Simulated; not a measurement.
## Mg2As2Pb (built on the sites of a database entry of SrZn2As2): heat capacity C_V against temperature, fitted and tested on a withheld row

System: Mg2As2Pb (built on the sites of a database entry of SrZn2As2), 1 Pb, 2 Mg and 2 As in the cell, space group P-3m1. Cell as run: a = 4.419, b = 4.419, c = 7.121 Å, angles 90.0, 90.0, 120.0°, 5 atoms. From the study “Lattice dynamics of Mg2As2Pb (built on the sites of a database entry of SrZn2As2)”.

Method: DFT PBEsol, scalar-relativistic, plane waves, PAW. Settings shared by all rows: cutoff 420 eV, 9×9×4 k-mesh, 3×3×2 q-mesh, fixed occupations. The program's warnings: phonon interpolation lacks quadrupole term. Without the field, the optical modes at Γ span 56 to 263 cm⁻¹. With the macroscopic field of the longitudinal modes the top of the zone-centre spectrum lies at 273 cm⁻¹, against 263 cm⁻¹ without it. Spin-orbit coupling is left out, which can matter for the heavy elements here. The starting cell was built on a prototype and not taken from a measurement, so the phase need not exist. These are harmonic frequencies at zero temperature: anharmonic shifts, linewidths and thermal expansion are left out.

Harmonic thermodynamic functions per atom, from the density of states. Interpolated from a 3×3×2 q mesh.

The table, with one value held back:

```csv
temperature (K),heat capacity C_V (J/mol-atom/K)
0,0.00
50,9.39
100,16.80
200,22.15
300,23.61
400,24.17
500,24.44
600,24.59
700,24.68
800,24.74
900,24.79
1000,?
```

Q: What heat capacity C_V should the row at temperature = 1000 K hold? Fit a suitable law to the other rows.

**Law.** At high temperature the harmonic heat capacity approaches 3R as C_V = 3R (1 − Θ²/20T² + b/T⁴), a parabola in 1/T², with Θ the second-moment Debye temperature. Only rows above 0.85 × 3R are used. In symbols, C_V = c0 + c1 w + c2 w², w = 10⁴/T², with heat capacity C_V in J/mol-atom/K.

**Fit.** Least squares on 8 rows gives c0 = 24.9379, c1 = -12.6354 and c2 = 5.9405.

```csv
temperature (K),w,computed,fit,computed − fit
200,0.25,22.15,22.150,0.000
300,0.11111,23.61,23.607,0.003
400,0.0625,24.17,24.171,-0.001
500,0.04,24.44,24.442,-0.002
600,0.027778,24.59,24.592,-0.002
700,0.020408,24.68,24.683,-0.003
800,0.015625,24.74,24.742,-0.002
900,0.012346,24.79,24.783,0.007
```

The intercept, 24.94, stands against 3R = 24.94 J/(mol K). From the linear term, Θ = √(−20 × 10⁴ c1 / c0) = 318 K.

**Prediction.** At temperature = 1000 K, w = 0.01, so the law predicts 24.812 J/mol-atom/K. The computed value is 24.82 J/mol-atom/K, 0.008 above the prediction (under 0.1 % of it). The row lies beyond the fitted rows, so this is an extrapolation. The miss is 2.5 times the rms residual of the fit, 0.003.

The run (DFPT phonons, PBEsol, Mg2As2Pb, 5 atoms, k-mesh 9×9×4, cutoff 420 eV, q-mesh 3×3×2) took 2.7 min on 8 threads of Intel Xeon 6975P-C (Granite Rapids), shared host.

[Logs are printed without paths, hosts, clocks, repeated set-up lines and the standing remarks that a program may print on its own settings, such as how far it seeks lower states.]

[Hosts, paths, dates, database ids (printed as entryN), source tags and the programs' standing remarks are cut or masked in the printed files.]
